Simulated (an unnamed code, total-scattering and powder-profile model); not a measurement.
# The PDF of Li2SnP2

Space group P-3m1 (no. 164), a = 3.8971 Å, c = 6.6528 Å.

| site | atom | x | y | z |
| --- | --- | --- | --- | --- |
| 1a | Sn | 0 | 0 | 0 |
| 2d | P | 1/3 | 2/3 | 0.2273 |
| 2d | Li | 1/3 | 2/3 | 0.6152 |

The structure is made up (other elements in a known structure type) and was relaxed with DFT (PBEsol) in that symmetry; it need not be stable.

G(r) = 4πr[ρ(r) − ρ₀] is calculated in real space: each pair gives a Gaussian of variance (Ui + Uj)(1 − δ₂/r² + Qbroad²r²) and weight bi bj/⟨b⟩², damped by exp(−(Qdamp r)²/2) and cut at Qmax. Settings: neutron weights, Uiso Sn 0.0051, P 0.0088, Li 0.0112 Å², Qmax 30 Å⁻¹, Qdamp 0.045 Å⁻¹, Qbroad 0 Å⁻¹, δ₂ 2.5 Å², r up to 25.0 Å, spherical particle of diameter 24 Å.

Predict G(r) up to 25 Å.

| maximum (Å) | G (Å⁻²) | heaviest pairs near it |
| --- | --- | --- |
| 2.72 | 13.0 | Sn–P 2.711 Å, 6 per Sn on average; P–Li 2.482 Å, 3 per P on average (negative weight) |
| 3.88 | 12.6 | P–P 3.769 to 3.897 Å, 9 per P on average; Sn–Sn 3.897 Å, 6 per Sn on average |

Weights bi bj/⟨b⟩² an atom pair: Sn–Sn 6.02, Sn–P 4.96, Sn–Li -1.84, P–P 4.09, P–Li -1.51, Li–Li 0.56.

Pairs of Li with the other elements have negative weight and lower G where they fall. Further pairs under 3.3 Å, not among the heaviest above: P–Li 2.581 Å, 1 per P; Li–Li 2.722 Å, 3 per Li.

Maxima of clear prominence from the shortest distance on, r in Å (G in Å⁻²): 2.72 (13.0), 3.88 (12.6), 4.83 (-0.4), 5.59 (1.3), 6.17 (2.3), 6.76 (9.1), 7.76 (11.1), 8.34 (-0.4), 9.51 (5.1), 10.28 (8.2), 12.27 (2.7), 13.48 (0.9), 13.91 (0.7), 14.96 (1.4), 15.51 (2.2), 16.89 (2.1), 17.77 (0.5), 19.00 (0.5).

Run time: 5.3 s on 4 threads of Arm Neoverse V2, shared host (unnamed code, cell relaxation, PBEsol, Li2SnP2, 5 atoms, k-mesh 8×8×4, cutoff 420 eV).

[A formula made up here can match a known compound.]
